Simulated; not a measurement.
# Squeezing and shearing antifluorite-type Li2O, size series (96 atoms), part 2 of 3

Aim: relax antifluorite-type Li2O, size series (96 atoms), then change its volume and shape to read moduli from the stress.

Kohn-Sham DFT, revPBE, PAW (set soft_2), plane waves.

The cell: 32 O and 64 Li. Only the Γ point is sampled.

So far. Step 2 (Single point at the start): The r.m.s. force at the start is 0.25 eV/Å. Step 3 (Cell and atoms relaxed): The relaxation converged after 5 steps, with a largest force component of 0.0025 eV/Å.

### 5. Volume -3 %

The relaxed cell is scaled evenly and the atoms are relaxed again; the stress at the end gives one point of P(V).

Contents of input.yaml:

```yaml
crystal:
  lattice:
    - [9.27694, -7.0e-05, -4.0e-05]
    - [-7.0e-05, 9.27693, 6.0e-05]
    - [-4.0e-05, 6.0e-05, 9.27691]
  atoms:
    [... the 96 atom lines of step 4 ...]
kpoints:
  mp_grid: { grid: [1, 1, 1] }
hamiltonian:
  xc: revpbe
scf:
  occupations: { method: fixed }
output:
  forces: true
  eigenvalues: true
  stress: true
relax:
  f_tol: 0.05
  max_steps: 70
```

Launch:

```console
dft run input.yaml --threads 4 --pin off --max-ram 8192MiB --backend cpu --events-out ev --progress --plain --runs-dir out
```

Numbers of over 12 decimals in the logs are rounded to 6 here.

The log of the run:

```text
Warning: output.stress: scf.convergence.dr2_threshold = 1e-7 eV (the SCF's general default) is looser than the 9.6e-9 eV advised for a printed stress (1e-10 eV for each atom of the cell: 96). What an SCF threshold leaves in a stress goes as its square root, and in the free energy as the threshold itself, and one threshold admits the most on a small cell: [...]
[...]
Crystal: 96 atoms, lattice volume = 798.385 Å³
Basis set: ecut = 420 eV, 15515 PW (Γ), exchange–correlation on 128×128×128 points (8 copies of the dense FFT grid, shifted against one another)
Bands: 288, of which v1, the nominal top of the filled ones, is band 192 counted from 1 (191 counted from 0)
Symmetry: 1 space group operations
[...]
k-points: 1
[...]
SCF iter   1: F=—  HF=-31427.666230 eV  |F-HF|=—  |Δ(HF+E_count)|=         —  Δρ=3.65e-3  dr2=1.14e-1  ethr=1.77e-3  ⟨swp⟩=4.0  Hψ=984  notcnv=0  defer=62
[...]
SCF iter   6: F=-31427.615171 eV  HF=-31427.615172 eV  |F-HF|=6.11e-7  |Δ(HF+E_count)|=   6.11e-6  Δρ=1.31e-5  dr2=1.10e-6  ethr=8.01e-10  ⟨swp⟩=19.0  Hψ=1972  notcnv=0
SCF 1 converged in 6 iterations: F = -31427.615171 eV  dr2 = 1.10e-6
[...]
relax step   1: F+E_penalty+E_count = -31427.61517089 eV  Δ(F+E_penalty+E_count) = +0.000e0 eV  max|allowed force component| = 2.906e-3 eV/Å  Δτ_max = 0.0000 Å  (6 SCF iters, dr2 threshold 6.25e-5 eV, accepted)
[...]
SCF iter   3: F=-31427.615172 eV  HF=-31427.615171 eV  |F-HF|=9.13e-8  |Δ(HF+E_count)|=   3.58e-8  Δρ=2.08e-6  dr2=3.72e-8  ethr=2.60e-11  ⟨swp⟩=4.0  Hψ=841  notcnv=0
SCF 2 converged in 3 iterations: F = -31427.615172 eV  dr2 = 3.72e-8
relax step   2: F+E_penalty+E_count = -31427.61517158 eV  Δ(F+E_penalty+E_count) = -6.856e-7 eV  max|allowed force component| = 2.896e-3 eV/Å  Δτ_max = 0.0000 Å  (3 SCF iters, accepted)
SCF converged after 3 iterations
Free energy (F): -31427.615172 eV
[...]
Internal energy: -31427.615172 eV  (E = F + TS)
E sigma→0 (E₀):  -31427.615172 eV
Fermi energy:    2.995620 eV
[...]
--- Forces (eV/Å), atoms counted from 1 ---
  atom   1  O      0.00017049     0.00131853    -0.00003766
  atom   2  Li     0.00039854    -0.00101518     0.00153462
  atom   3  Li     0.00022640     0.00237800     0.00020340
  atom   4  O     -0.00115752    -0.00033598     0.00019953
  atom   5  Li    -0.00059409    -0.00098309    -0.00105430
  atom   6  Li     0.00035467    -0.00266364    -0.00053028
  atom   7  O     -0.00012260     0.00180662     0.00026898
  atom   8  Li     0.00176997     0.00154004    -0.00069521
  atom   9  Li     0.00056123    -0.00093207    -0.00159923
  atom  10  O     -0.00134757    -0.00063266    -0.00088227
  atom  11  Li     0.00110466    -0.00179280     0.00038138
  atom  12  Li     0.00257070    -0.00090806     0.00035856
  atom  13  O     -0.00073860     0.00018697     0.00002354
  atom  14  Li    -0.00139622     0.00004499     0.00092689
[...]
atom  95  Li     0.00092834    -0.00105313     0.00164925
  atom  96  Li     0.00082760    -0.00241956    -0.00053529
  max |Σ_I F_I| component: 1.56e-5 eV/Å
--- Stress (GPa, compression-positive) ---
        2.386732       0.000849       0.000489
        0.000849       2.386960      -0.000734
        0.000489      -0.000734       2.387332
  P = ⅓ Tr σ = 2.3870 GPa (23.870 kbar)
--- Band table (eV) ---
[...]
--- Relaxed structure (2 steps of the walk, 2 accepted, 0 SCFs on fresh bases) ---
  F+E_penalty+E_count = -31427.61517158 eV   max|allowed force component| = 2.896e-3 eV/Å
  atoms:
    - { symbol: O, position: [0.999960, 0.999670, 0.999980] }
    - { symbol: Li, position: [0.124950, 0.124710, 0.124880] }
    - { symbol: Li, position: [0.374980, 0.374500, 0.37494] }
    - { symbol: O, position: [0.999950, 0.249680, 0.249980] }
[...]
- { symbol: Li, position: [0.62493, 0.624880, 0.875] }
```

Elapsed: 12 s, on 4 threads of Arm Neoverse V1, shared host; peak memory 0.95 GiB; 45 s of CPU time.

The program notes that the SCF threshold is loose for the stress.

The relaxation converged after 2 steps, 1.0e-6 eV below its start, with a largest force component of 0.0029 eV/Å.

Volume -3 %: the energy stands 0.198 eV above that of the reference, at a pressure of 2.39 GPa.

### 6. Volume +3 %

The relaxed cell is scaled to another volume.

input.yaml, the sections that differ from step 5:

```yaml
crystal:
  lattice:
    - [9.4644, -7.0e-05, -4.0e-05]
    - [-7.0e-05, 9.46439, 6.0e-05]
    - [-4.0e-05, 6.0e-05, 9.46437]
  atoms:
    [... the 96 atom lines of step 4 ...]
# kpoints, hamiltonian, scf, output, relax: as in step 5
```

The log of the run:

```text
[...]
Crystal: 96 atoms, lattice volume = 847.769 Å³
Basis set: ecut = 420 eV, 16663 PW (Γ), exchange–correlation on 128×128×128 points (8 copies of the dense FFT grid, shifted against one another)
Bands: 288, of which v1, the nominal top of the filled ones, is band 192 counted from 1 (191 counted from 0)
Symmetry: 1 space group operations
[...]
k-points: 1
[...]
SCF iter   1: F=—  HF=-31427.711837 eV  |F-HF|=—  |Δ(HF+E_count)|=         —  Δρ=3.59e-3  dr2=1.21e-1  ethr=1.77e-3  ⟨swp⟩=4.0  Hψ=983  notcnv=0  defer=60
[...]
SCF iter   5: F=—  HF=-31427.661885 eV  |F-HF|=—  |Δ(HF+E_count)|=   1.10e-4  Δρ=1.88e-5  dr2=2.43e-6  ethr=2.81e-8  ⟨swp⟩=2.0  Hψ=369  notcnv=0  defer=92
SCF iter   6: F=-31427.661889 eV  HF=-31427.661890 eV  |F-HF|=6.68e-7  |Δ(HF+E_count)|=   5.11e-6  Δρ=1.26e-5  dr2=1.12e-6  ethr=6.32e-10  ⟨swp⟩=20.0  Hψ=2091  notcnv=0
SCF 1 converged in 6 iterations: F = -31427.661889 eV  dr2 = 1.12e-6
[...]
relax step   1: F+E_penalty+E_count = -31427.66188949 eV  Δ(F+E_penalty+E_count) = +0.000e0 eV  max|allowed force component| = 2.125e-3 eV/Å  Δτ_max = 0.0000 Å  (6 SCF iters, dr2 threshold 6.25e-5 eV, accepted)
[...]
SCF iter   3: F=-31427.661890 eV  HF=-31427.661890 eV  |F-HF|=8.87e-8  |Δ(HF+E_count)|=   1.51e-8  Δρ=1.98e-6  dr2=3.33e-8  ethr=2.60e-11  ⟨swp⟩=4.0  Hψ=753  notcnv=0
SCF 2 converged in 3 iterations: F = -31427.661890 eV  dr2 = 3.33e-8
relax step   2: F+E_penalty+E_count = -31427.66189019 eV  Δ(F+E_penalty+E_count) = -6.993e-7 eV  max|allowed force component| = 2.108e-3 eV/Å  Δτ_max = 0.0000 Å  (3 SCF iters, accepted)
SCF converged after 3 iterations
Free energy (F): -31427.661890 eV
[...]
Internal energy: -31427.661890 eV  (E = F + TS)
E sigma→0 (E₀):  -31427.661890 eV
Fermi energy:    2.605550 eV
[...]
Σ components = -31427.661890   (vs F -31427.661890, Δ=0.00e0)
--- Forces (eV/Å), atoms counted from 1 ---
  atom   1  O      0.00019901     0.00113735    -0.00011056
  atom   2  Li     0.00035082    -0.00089220     0.00114569
  atom   3  Li     0.00028141     0.00162171     0.00003813
  atom   4  O     -0.00097792    -0.00022359     0.00012331
[...]
atom  96  Li     0.00060895    -0.00167370    -0.00037131
  max |Σ_I F_I| component: 1.61e-5 eV/Å
--- Stress (GPa, compression-positive) ---
       -2.012022       0.000610       0.000327
        0.000610      -2.011803      -0.000486
        0.000327      -0.000486      -2.011470
  P = ⅓ Tr σ = -2.0118 GPa (-20.118 kbar)
--- Band table (eV) ---
[...]
--- Relaxed structure (2 steps of the walk, 2 accepted, 0 SCFs on fresh bases) ---
  F+E_penalty+E_count = -31427.66189019 eV   max|allowed force component| = 2.108e-3 eV/Å
  atoms:
    - { symbol: O, position: [0.999960, 0.999670, 0.999980] }
    - { symbol: Li, position: [0.12495, 0.124710, 0.12488] }
    - { symbol: Li, position: [0.374980, 0.3745, 0.37494] }
    - { symbol: O, position: [0.999950, 0.249680, 0.249980] }
[...]
- { symbol: Li, position: [0.624930, 0.624880, 0.875000] }
```

Elapsed: 13 s, on 4 threads; peak memory 0.98 GiB.

The relaxation converged after 2 steps, 1.0e-6 eV below its start, with a largest force component of 0.0021 eV/Å.

Volume +3 %: the energy stands 0.151 eV above that of the reference, at a pressure of -2.01 GPa.

### 7. Volume -6 %

The relaxed cell is scaled to another volume.

Input and log are left out; they have the form of those shown for this kind of step.

The job ended after 12 s (4 threads of Arm Neoverse V1, shared host; peak memory 0.94 GiB; 45 s of CPU time).

The relaxation converged after 2 steps, 0 eV below its start, with a largest force component of 0.0034 eV/Å.

Volume -6 %: the energy stands 0.751 eV above that of the reference, at a pressure of 5.13 GPa.

### 8. Volume +6 %

The relaxed cell is scaled to another volume.

Input and log are left out; they have the form of those shown for this kind of step.

Run time: 13 s. Hardware: 4 threads of Arm Neoverse V1, shared host; peak memory 0.99 GiB; 50 s of CPU time.

The relaxation converged after 2 steps, 1.0e-6 eV below its start, with a largest force component of 0.0018 eV/Å.

Volume +6 %: the energy stands 0.607 eV above that of the reference, at a pressure of -3.78 GPa.

### 9. Volume -10 %

The relaxed cell is scaled to another volume.

Input and log are left out; they have the form of those shown for this kind of step.

The job ended after 12 s (4 threads of Arm Neoverse V1, shared host; peak memory 0.91 GiB; 46 s of CPU time).

The relaxation converged after 2 steps, 0 eV below its start, with a largest force component of 0.0040 eV/Å.

Volume -10 %: the energy stands 2.25 eV above that of the reference, at a pressure of 9.44 GPa.

### 10. Stretched by 1 % along x

The relaxed cell is strained along x alone, which gives the stiffness along x and its coupling to y and z.

input.yaml, the sections that differ from step 6:

```yaml
crystal:
  lattice:
    - [9.46533, -7.0e-05, -4.0e-05]
    - [-7.0e-05, 9.3716, 6.0e-05]
    - [-4.0e-05, 6.0e-05, 9.37158]
  atoms:
    [... the 96 atom lines of step 4 ...]
# kpoints, hamiltonian, scf, output, relax: as in step 6
```

The log of the run:

```text
[...]
Crystal: 96 atoms, lattice volume = 831.309 Å³
Basis set: ecut = 420 eV, 16271 PW (Γ), exchange–correlation on 128×128×128 points (8 copies of the dense FFT grid, shifted against one another)
Bands: 288, of which v1, the nominal top of the filled ones, is band 192 counted from 1 (191 counted from 0)
Symmetry: 1 space group operations
[...]
k-points: 1
[...]
SCF iter   1: F=—  HF=-31427.811368 eV  |F-HF|=—  |Δ(HF+E_count)|=         —  Δρ=3.61e-3  dr2=1.19e-1  ethr=1.77e-3  ⟨swp⟩=4.0  Hψ=988  notcnv=0  defer=61
[...]
SCF iter   6: F=-31427.762436 eV  HF=-31427.762436 eV  |F-HF|=3.57e-7  |Δ(HF+E_count)|=   5.22e-6  Δρ=1.05e-5  dr2=7.61e-7  ethr=6.22e-10  ⟨swp⟩=19.0  Hψ=2021  notcnv=0
SCF 1 converged in 6 iterations: F = -31427.762436 eV  dr2 = 7.61e-7
[...]
relax step   1: F+E_penalty+E_count = -31427.76243570 eV  Δ(F+E_penalty+E_count) = +0.000e0 eV  max|allowed force component| = 2.337e-3 eV/Å  Δτ_max = 0.0000 Å  (6 SCF iters, dr2 threshold 6.25e-5 eV, accepted)
[...]
SCF iter   3: F=-31427.762436 eV  HF=-31427.762436 eV  |F-HF|=8.29e-8  |Δ(HF+E_count)|=   2.72e-8  Δρ=1.92e-6  dr2=3.21e-8  ethr=2.60e-11  ⟨swp⟩=4.0  Hψ=757  notcnv=0
SCF 2 converged in 3 iterations: F = -31427.762436 eV  dr2 = 3.21e-8
relax step   2: F+E_penalty+E_count = -31427.76243616 eV  Δ(F+E_penalty+E_count) = -4.618e-7 eV  max|allowed force component| = 2.391e-3 eV/Å  Δτ_max = 0.0000 Å  (3 SCF iters, accepted)
SCF converged after 3 iterations
Free energy (F): -31427.762436 eV
[...]
Internal energy: -31427.762436 eV  (E = F + TS)
E sigma→0 (E₀):  -31427.762436 eV
Fermi energy:    2.740026 eV
[...]
--- Forces (eV/Å), atoms counted from 1 ---
  atom   1  O      0.00018498     0.00118899    -0.00008503
  atom   2  Li     0.00037207    -0.00091900     0.00129351
  atom   3  Li     0.00025879     0.00188782     0.00009869
  atom   4  O     -0.00104142    -0.00025523     0.00014520
  atom   5  Li    -0.00046723    -0.00080241    -0.00081715
  atom   6  Li     0.00035286    -0.00212590    -0.00041296
  atom   7  O     -0.00009103     0.00153074     0.00023133
  atom   8  Li     0.00133899     0.00118250    -0.00060354
  atom   9  Li     0.00047772    -0.00077834    -0.00132281
  atom  10  O     -0.00123833    -0.00059892    -0.00081064
  atom  11  Li     0.00088690    -0.00143551     0.00030596
  atom  12  Li     0.00206665    -0.00073660     0.00019755
  atom  13  O     -0.00072108     0.00020298    -0.00001722
  atom  14  Li    -0.00107712    -0.00007160     0.00071997
[...]
atom  95  Li     0.00076743    -0.00083610     0.00136870
  atom  96  Li     0.00065649    -0.00193899    -0.00043937
  max |Σ_I F_I| component: 1.60e-5 eV/Å
--- Stress (GPa, compression-positive) ---
       -1.877798       0.000680       0.000374
        0.000680      -0.096962      -0.000572
        0.000374      -0.000572      -0.096619
  P = ⅓ Tr σ = -0.6905 GPa (-6.905 kbar)
--- Band table (eV) ---
[...]
--- Relaxed structure (2 steps of the walk, 2 accepted, 0 SCFs on fresh bases) ---
  F+E_penalty+E_count = -31427.76243616 eV   max|allowed force component| = 2.391e-3 eV/Å
  atoms:
    - { symbol: O, position: [0.999960, 0.999670, 0.999980] }
    - { symbol: Li, position: [0.12495, 0.12471, 0.12488] }
    - { symbol: Li, position: [0.37498, 0.3745, 0.37494] }
    - { symbol: O, position: [0.999950, 0.249680, 0.24998] }
[...]
- { symbol: Li, position: [0.624930, 0.62488, 0.875000] }
```

Elapsed: 13 s, on 4 threads; peak memory 0.96 GiB.

The relaxation converged after 2 steps, 0 eV below its start, with a largest force component of 0.0024 eV/Å.

Stretched by 1 % along x: the energy stands 0.0505 eV above that of the reference, at a pressure of -0.690 GPa.

(Continued in part 3 of 3.)

[Logs are printed without paths, hosts, clocks, repeated set-up lines and the standing remarks that a program may print on its own settings, such as how far it seeks lower states.]

[Hosts, paths, dates, database ids (printed as entryN), source tags and the programs' standing remarks are cut or masked in the printed files.]
